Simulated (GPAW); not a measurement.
**2H-TaSSe monolayer: simulated STM images**

Aim: Tersoff-Hamann images of 2H-TaSSe monolayer at several biases.

Main program and level: GPAW 26.7.0; GPAW, PAW setups; layer in a repeated cell with vacuum, relaxation of atoms and in-plane cell, in the first sound run; inputs show where later runs differ.

## 1. The starting structure

The cell holds 3 atoms: 1 Se, 1 Ta and 1 S. Its edges and angles: a = 3.405 Å, b = 3.405 Å, c = 19.625 Å, α = 90.0°, β = 90.0°, γ = 120.0°. Vacuum lies along c.

Structure file:

```cif
data_structure
_symmetry_space_group_name_H-M 'P 1'
_symmetry_Int_Tables_number 1
_cell_length_a 3.4050
_cell_length_b 3.4050
_cell_length_c 19.6245
_cell_angle_alpha 90.000
_cell_angle_beta 90.000
_cell_angle_gamma 120.000
_cell_volume 197.04
loop_
_atom_site_label
_atom_site_type_symbol
_atom_site_fract_x
_atom_site_fract_y
_atom_site_fract_z
_atom_site_occupancy
Se1 Se 0.33333 0.66667 0.40765 1
Ta2 Ta 0.00000 0.00000 0.50564 1
S3 S 0.33333 0.66667 0.59235 1
```

## 2. Relaxing the atoms

The atoms are relaxed first, since the surface dipole, and with it the work function, follows the positions of the outer layers.

The input, run.py:

```python
import json
import numpy as np
from ase import Atoms
from ase.filters import FrechetCellFilter
from ase.optimize import BFGS
from gpaw import GPAW, PW

slab = Atoms(
    ['Se', 'Ta', 'S'],
    positions=[
        [-0.00000, 1.96588, 8.00000],
        [0.00000, 0.00000, 9.92297],
        [-0.00000, 1.96588, 11.62454]],
    cell=[[3.405, 0.0, 0.0], [-1.7025, 2.94882, 0.0], [0.0, 0.0, 19.6245]],
    pbc=[True, True, True])

slab.calc = GPAW(mode=PW(600), xc='PBE', kpts={'size': (9, 9, 1), 'gamma': True},
                 occupations={'name': 'fermi-dirac', 'width': 0.05}, nbands='160%',
                 convergence={'density': 1e-05}, maxiter=200,
                 symmetry={'tolerance': 1e-3}, txt='slab.txt')
result = {}
# The in-plane cell is free; stress needs a cell that repeats along all three vectors
path = []
opt = BFGS(FrechetCellFilter(slab, mask=[1, 1, 0, 0, 0, 1]), maxstep=0.2)
opt.attach(lambda: path.append((slab.get_potential_energy(), slab.positions.tolist(), slab.get_forces().tolist())))
result['relaxed'] = bool(opt.run(fmax=0.02, steps=45))
result['path'] = path
result['cell'] = slab.cell.tolist()
print('in-plane lattice', slab.cell.cellpar().round(4)[[0, 1, 5]])
energy = slab.get_potential_energy()
fermi = slab.calc.get_fermi_level()
v = slab.calc.get_electrostatic_potential().mean((0, 1)) - fermi
n = slab.calc.get_pseudo_density().mean((0, 1))
L = slab.cell[2, 2]
z = np.arange(len(v)) * L / len(v)
low, high = slab.positions[:, 2].min(), slab.positions[:, 2].max()
below, above = np.interp([low - 5.8, high + 5.8], z, v)
slopes = [np.interp(x, z, np.gradient(v, z)) for x in (low - 5.8, high + 5.8)]
eps = np.array([[slab.calc.get_eigenvalues(k, s) for k in range(len(slab.calc.get_ibz_k_points()))]
                for s in range(slab.calc.get_number_of_spins())]) - fermi
top, bottom = eps[eps < 0].max(), eps[eps > 0].min()
dipole = slab.get_dipole_moment()[2]
print(f'energy {energy:.4f} eV, Fermi level {fermi:.4f} eV, dipole {dipole:.5f} e A')
print(f'potential 5.8 A off the faces, from the Fermi level: lower {below:.4f} eV, upper {above:.4f} eV')
print(f'slope of the potential there: lower {slopes[0]:.5f}, upper {slopes[1]:.5f} eV/A')
print(f'nearest levels on the mesh: {top:.4f} and {bottom:.4f} eV')
print('magnetic moment', round(slab.get_magnetic_moment(), 3))
result.update(energy=energy, fermi=fermi, dipole=dipole, below=below, above=above, slopes=slopes, edges=[top, bottom],
              z=z.tolist(), v=v.tolist(), n=n.tolist(), positions=slab.positions.tolist(),
              forces=slab.get_forces(apply_constraint=False).tolist(), moments=slab.get_magnetic_moments().tolist())
json.dump(result, open('result.json', 'w'))
```

Run with:

```console
$ OMP_NUM_THREADS=1 OPENBLAS_NUM_THREADS=1 python run.py
```

The program printed:

```text
Step          Energy          fmax
BFGS:    0      -19.759456        2.493265
BFGS:    1      -19.936350        2.082757
BFGS:    2      -20.220577        0.873657
BFGS:    3      -20.257925        0.351303
BFGS:    4      -20.264170        0.342093
BFGS:    5      -20.279716        0.139844
BFGS:    6      -20.281321        0.070097
BFGS:    7      -20.281583        0.025596
BFGS:    8      -20.281597        0.011065
in-plane lattice [  3.4091   3.4091 120.    ]
energy -20.2709 eV, Fermi level -1.5877 eV, dipole -0.01889 e A
potential 5.8 A off the faces, from the Fermi level: lower 5.5690 eV, upper 5.6522 eV
slope of the potential there: lower -0.01735, upper -0.01735 eV/A
nearest levels on the mesh: -0.0358 and 0.0078 eV
magnetic moment 0.0
```

Elapsed: 3.9 min, on 1 thread of Arm Neoverse V1, shared host; peak memory 0.35 GiB.

Numbers from this step:

| Item | Value |
| --- | --- |
| dipole along the normal | -0.01889 e·Å |
| levels nearest the Fermi level on the mesh | -0.03583, 0.007779 eV from the Fermi level |

Electrostatic potential energy of an electron (without an applied field's), less the Fermi level, planar mean against z:

z (Å), electrostatic potential energy of an electron (without an applied field's), less the Fermi level, planar mean (eV) and a bar from the least value:
```
        0        5.6 ##############################
        1        5.6 ##############################
        2        5.6 ##############################
        3        5.6 ##############################
        4        5.5 ##############################
        5        5.5 ##############################
        6        5.4 ##############################
        7        4.1 ############################
        8      -15.0 #####
        9       -4.4 ##################
       10      -19.4 
       11       -8.1 #############
       12       -1.4 ######################
       13        5.4 ##############################
       14        5.7 ##############################
       15        5.7 ##############################
       16        5.7 ##############################
       17        5.7 ##############################
       18        5.6 ##############################
       19        5.6 ##############################
```

Pseudo valence density, planar mean against z:

z (Å), pseudo valence density, planar mean (e/Å³) and a bar:
```
        4       0.00 
        5       0.00 
        6       0.00 
        7       0.07 ##
        8       0.28 #######
        9       0.40 ##########
       10       1.13 ##############################
       11       0.47 ############
       12       0.29 ########
       13       0.02 
       14       0.00 
       15       0.00
```

The relaxation lowered the energy of the cell by 0.527 eV (energies extrapolated to zero smearing; the optimiser's log prints free energies). The largest force left on a free atom is 0.011 eV/Å.

## 3. Plane waves, PBE

With the geometry fixed, the planar mean of the potential gives the vacuum level on each side.

This step: GPAW, PAW setups; slab in vacuum (GPAW 26.7.0).

The cell differs from the one that the last finished run ended in (c 19.625 → 19.234 Å).

The input, run.py:

```python
import json
import numpy as np
from ase import Atoms
from ase.dft.stm import STM
from gpaw import GPAW, PW

slab = Atoms(
    ['Se', 'Ta', 'S'],
    positions=[
        [-0.00000, 1.96823, 8.00000],
        [-0.00000, 0.00000, 9.72529],
        [-0.00000, 1.96823, 11.23414]],
    cell=[[3.40907, 0.0, 0.0], [-1.70453, 2.95234, 0.0], [0.0, 0.0, 19.2341]],
    pbc=[True, True, False])

slab.calc = GPAW(mode=PW(400), xc='PBE', kpts={'size': (9, 9, 1), 'gamma': True},
                 occupations={'name': 'fermi-dirac', 'width': 0.05}, nbands='160%',
                 convergence={'density': 1e-05}, maxiter=200,
                 poissonsolver={'dipolelayer': 'xy'},
                 symmetry={'tolerance': 1e-3}, txt='slab.txt')
result = {}
energy = slab.get_potential_energy()
fermi = slab.calc.get_fermi_level()
v = slab.calc.get_electrostatic_potential().mean((0, 1)) - fermi
n = slab.calc.get_pseudo_density().mean((0, 1))
L = slab.cell[2, 2]
z = np.arange(len(v)) * L / len(v)
low, high = slab.positions[:, 2].min(), slab.positions[:, 2].max()
below, above = np.interp([low - 5.8, high + 5.8], z, v)
slopes = [np.interp(x, z, np.gradient(v, z)) for x in (low - 5.8, high + 5.8)]
eps = np.array([[slab.calc.get_eigenvalues(k, s) for k in range(len(slab.calc.get_ibz_k_points()))]
                for s in range(slab.calc.get_number_of_spins())]) - fermi
top, bottom = eps[eps < 0].max(), eps[eps > 0].min()
dipole = slab.get_dipole_moment()[2]
print(f'energy {energy:.4f} eV, Fermi level {fermi:.4f} eV, dipole {dipole:.5f} e A')
print(f'potential 5.8 A off the faces, from the Fermi level: lower {below:.4f} eV, upper {above:.4f} eV')
print(f'slope of the potential there: lower {slopes[0]:.5f}, upper {slopes[1]:.5f} eV/A')
print(f'nearest levels on the mesh: {top:.4f} and {bottom:.4f} eV')
print('magnetic moment', round(slab.get_magnetic_moment(), 3))
result.update(energy=energy, fermi=fermi, dipole=dipole, below=below, above=above, slopes=slopes, edges=[top, bottom],
              z=z.tolist(), v=v.tolist(), n=n.tolist(), positions=slab.positions.tolist(),
              forces=slab.get_forces(apply_constraint=False).tolist(), moments=slab.get_magnetic_moments().tolist())

# Images need the states of the whole zone, up to time reversal
slab.calc = slab.calc.fixed_density(symmetry={'point_group': False}, txt='states.txt', nbands='250%',
                                    convergence={'bands': 'CBM+1.3'})
stm = STM(slab)
result['stm'] = []
for bias in [-1.0, 1.0]:
    height = high + 3.5
    current = stm.get_averaged_current(bias, height)
    x, y, h = stm.scan(bias, current)
    i, f = divmod(height / L * stm.ldos.shape[2], 1)
    I = abs((1 - f) * stm.ldos[:, :, int(i)] + f * stm.ldos[:, :, int(i) + 1])
    print(f'bias {bias} V: mean current at 3.5 A {current:.4e}, corrugation {np.ptp(h):.4f} A')
    result['stm'].append(dict(bias=bias, current=current, h=(h - high).tolist(), I=I.tolist()))
json.dump(result, open('result.json', 'w'))
```

The program printed:

```text
energy -20.2415 eV, Fermi level -1.5076 eV, dipole -0.01376 e A
potential 5.8 A off the faces, from the Fermi level: lower 5.4886 eV, upper 5.7374 eV
slope of the potential there: lower -0.00000, upper 0.00003 eV/A
nearest levels on the mesh: -0.0360 and 0.0078 eV
magnetic moment 0.0
bias -1.0 V: mean current at 3.5 A 2.5121e-06, corrugation 0.4558 A
bias 1.0 V: mean current at 3.5 A 1.0130e-05, corrugation 0.1912 A
```

Elapsed: 62 s, on 1 thread; peak memory 0.34 GiB.

Numbers from this step:

```
dipole along the normal                    : -0.01376 e·Å
levels nearest the Fermi level on the mesh : -0.03602, 0.007770 eV from the Fermi level
upper work function                        : 5.737 eV
lower work function                        : 5.489 eV
corrugation -1                             : 0.4558 Å
corrugation 1                              : 0.1912 Å
```

Electrostatic potential energy of an electron (without an applied field's), less the Fermi level, planar mean against z:

z (Å), electrostatic potential energy of an electron (without an applied field's), less the Fermi level, planar mean (eV) and a bar from the least value:
```
      0.0        5.6 ##############################
      0.5        5.5 ##############################
      1.0        5.5 ##############################
      1.5        5.5 ##############################
      2.0        5.5 ##############################
      2.5        5.5 ##############################
      3.0        5.5 ##############################
      3.5        5.5 ##############################
      4.0        5.5 ##############################
      4.5        5.5 ##############################
      5.0        5.5 ##############################
      5.5        5.5 ##############################
      6.0        5.4 ##############################
      6.5        4.9 #############################
      7.0        2.9 ###########################
      7.5       -5.1 #################
      8.0      -18.5 
      8.5       -7.4 ##############
      9.0       -6.0 ###############
      9.5      -17.2 ##
     10.0      -16.1 ###
     10.5       -6.6 ###############
     11.0      -12.5 #######
     11.5       -9.9 ###########
     12.0        1.8 #########################
     12.5        4.9 #############################
     13.0        5.6 ##############################
     13.5        5.7 ##############################
     14.0        5.7 ##############################
     14.5        5.7 ##############################
     15.0        5.7 ##############################
     15.5        5.7 ##############################
     16.0        5.7 ##############################
     16.5        5.7 ##############################
     17.0        5.7 ##############################
     17.5        5.7 ##############################
     18.0        5.7 ##############################
     18.5        5.7 ##############################
     19.0        5.7 ##############################
```

Table of pseudo valence density, planar mean by z:

| z (Å) | pseudo valence density, planar mean (e/Å³) |
| --- | --- |
| 4 | 1.5e-5 |
| 5 | 3.2e-4 |
| 6 | 0.00628 |
| 7 | 0.124 |
| 8 | 0.240 |
| 9 | 0.420 |
| 10 | 0.896 |
| 11 | 0.434 |
| 12 | 0.195 |
| 13 | 0.00956 |
| 14 | 3.9e-4 |
| 15 | 1.6e-5 |

Tip height over the top atom over a1 and a2. Sample bias -1 V, constant current at the mean current 3.5 Å over the top atom.

Ten even steps from '0' (3.22 Å) to '9' (3.68 Å):
```
0124567887654210
1245788888754210
3457899998754311
4578999998754333
5689999998654444
6789999987655455
7889999887655556
7889998876555556
7788887766555566
6677766655555556
5555555555555555
4444445555555554
3223344555555443
1111345556555431
0001345666654310
0013456777654310
```
Columns: a1 from 0 to 0.938; rows upwards: a2 from 0 to 0.938.

Local density of states summed over the bias window over a1 and a2. Sample bias -1 V, constant height 3.5 Å over the top atom.

Ten even steps from '_' (1.18 × 1e-6 arbitrary) to '@' (4.20 × 1e-6 arbitrary):
```
____..::==++********++==::..____
__..::==++**######**++==::..____
..::==++##%%%%%%%%##++==::......
::==++##%%@@@@@@%%##++==::::..::
==++**%%@@@@@@@@%%**++==--::::--
==**##%%@@@@@@%%##**==----::----
++**##%%@@@@%%##**++==--------==
++**##%%%%%%##**++====------====
++****####****++====--------====
==++++++++++======----------====
============--------------------
::::::::::----------------------
........::::::------------::::::
______....::----======----::....
______..::----========----::..__
______..::====++++++====::..____
```
Columns: a1 from 0 to 0.938; rows upwards: a2 from 0 to 0.938.

Tip height over the top atom over a1 and a2. Sample bias 1 V, constant current at the mean current 3.5 Å over the top atom.

Ten even steps from '0' (3.42 Å) to '9' (3.61 Å):
```
0013445665443100
0134567776543100
1346788887643111
2457899987542212
3468999986432222
4578999875433233
4678998764333333
5678887654332334
4567765443322334
4456544333222333
3444433332222333
2333223322222332
1111222333333222
0001123333333211
0001223344332210
0001234454432100
```
Columns: a1 from 0 to 0.938; rows upwards: a2 from 0 to 0.938.

Local density of states summed over the bias window over a1 and a2. Sample bias 1 V, constant height 3.5 Å over the top atom.

Ten even steps from '0' (0.85 × 1e-5 arbitrary) to '9' (1.28 × 1e-5 arbitrary):
```
0012345665432100
0123567776532100
1235788887532100
2357899987532111
3468999986432112
3578999875332223
4678998764322223
4678887643222223
4567765432222223
3455543322212223
3333333222112223
2222222222222222
1111112222222211
0000112222222110
0000123333332100
0001233444332100
```
Columns: a1 from 0 to 0.938; rows upwards: a2 from 0 to 0.938.

The potential is flat to 2.6e-5 eV/Å where it is read, so the vacuum is wide enough.

## 4. What came out

* work function, upper and lower face: 5.737 and 5.489 eV
* dipole along the normal: -0.0138 e Å
* corrugation at -1 V: 0.456 Å
* corrugation at 1 V: 0.191 Å

The corrugation at constant current is largest at -1 V, where the tip height varies by 0.46 Å over the cell. Negative sample bias images filled states, positive bias empty ones. The two faces differ by 0.25 eV, the step that the slab's dipole makes (e p/(ε0 A) gives 0.25 eV), so the dipole layer is needed. The images are of Tersoff-Hamann type: an s-wave tip, no tip-sample forces, heights closer than in a microscope. The relaxation of atoms and cell ran in a fully periodic cell without the dipole layer, so the atoms of this polar layer felt a small spurious field. The cell holds an odd number of electrons, so without spin polarisation it must come out metallic and without a moment, whatever its true state. The layer's cell and atoms come from the relaxation; spin-orbit coupling and temperature are left out.

[Logs are printed without paths, hosts, clocks, repeated set-up lines and the standing remarks that a program may print on its own settings, such as how far it seeks lower states.]

[Hosts, paths, dates, database ids (printed as entryN), source tags and the programs' standing remarks are cut or masked in the printed files.]
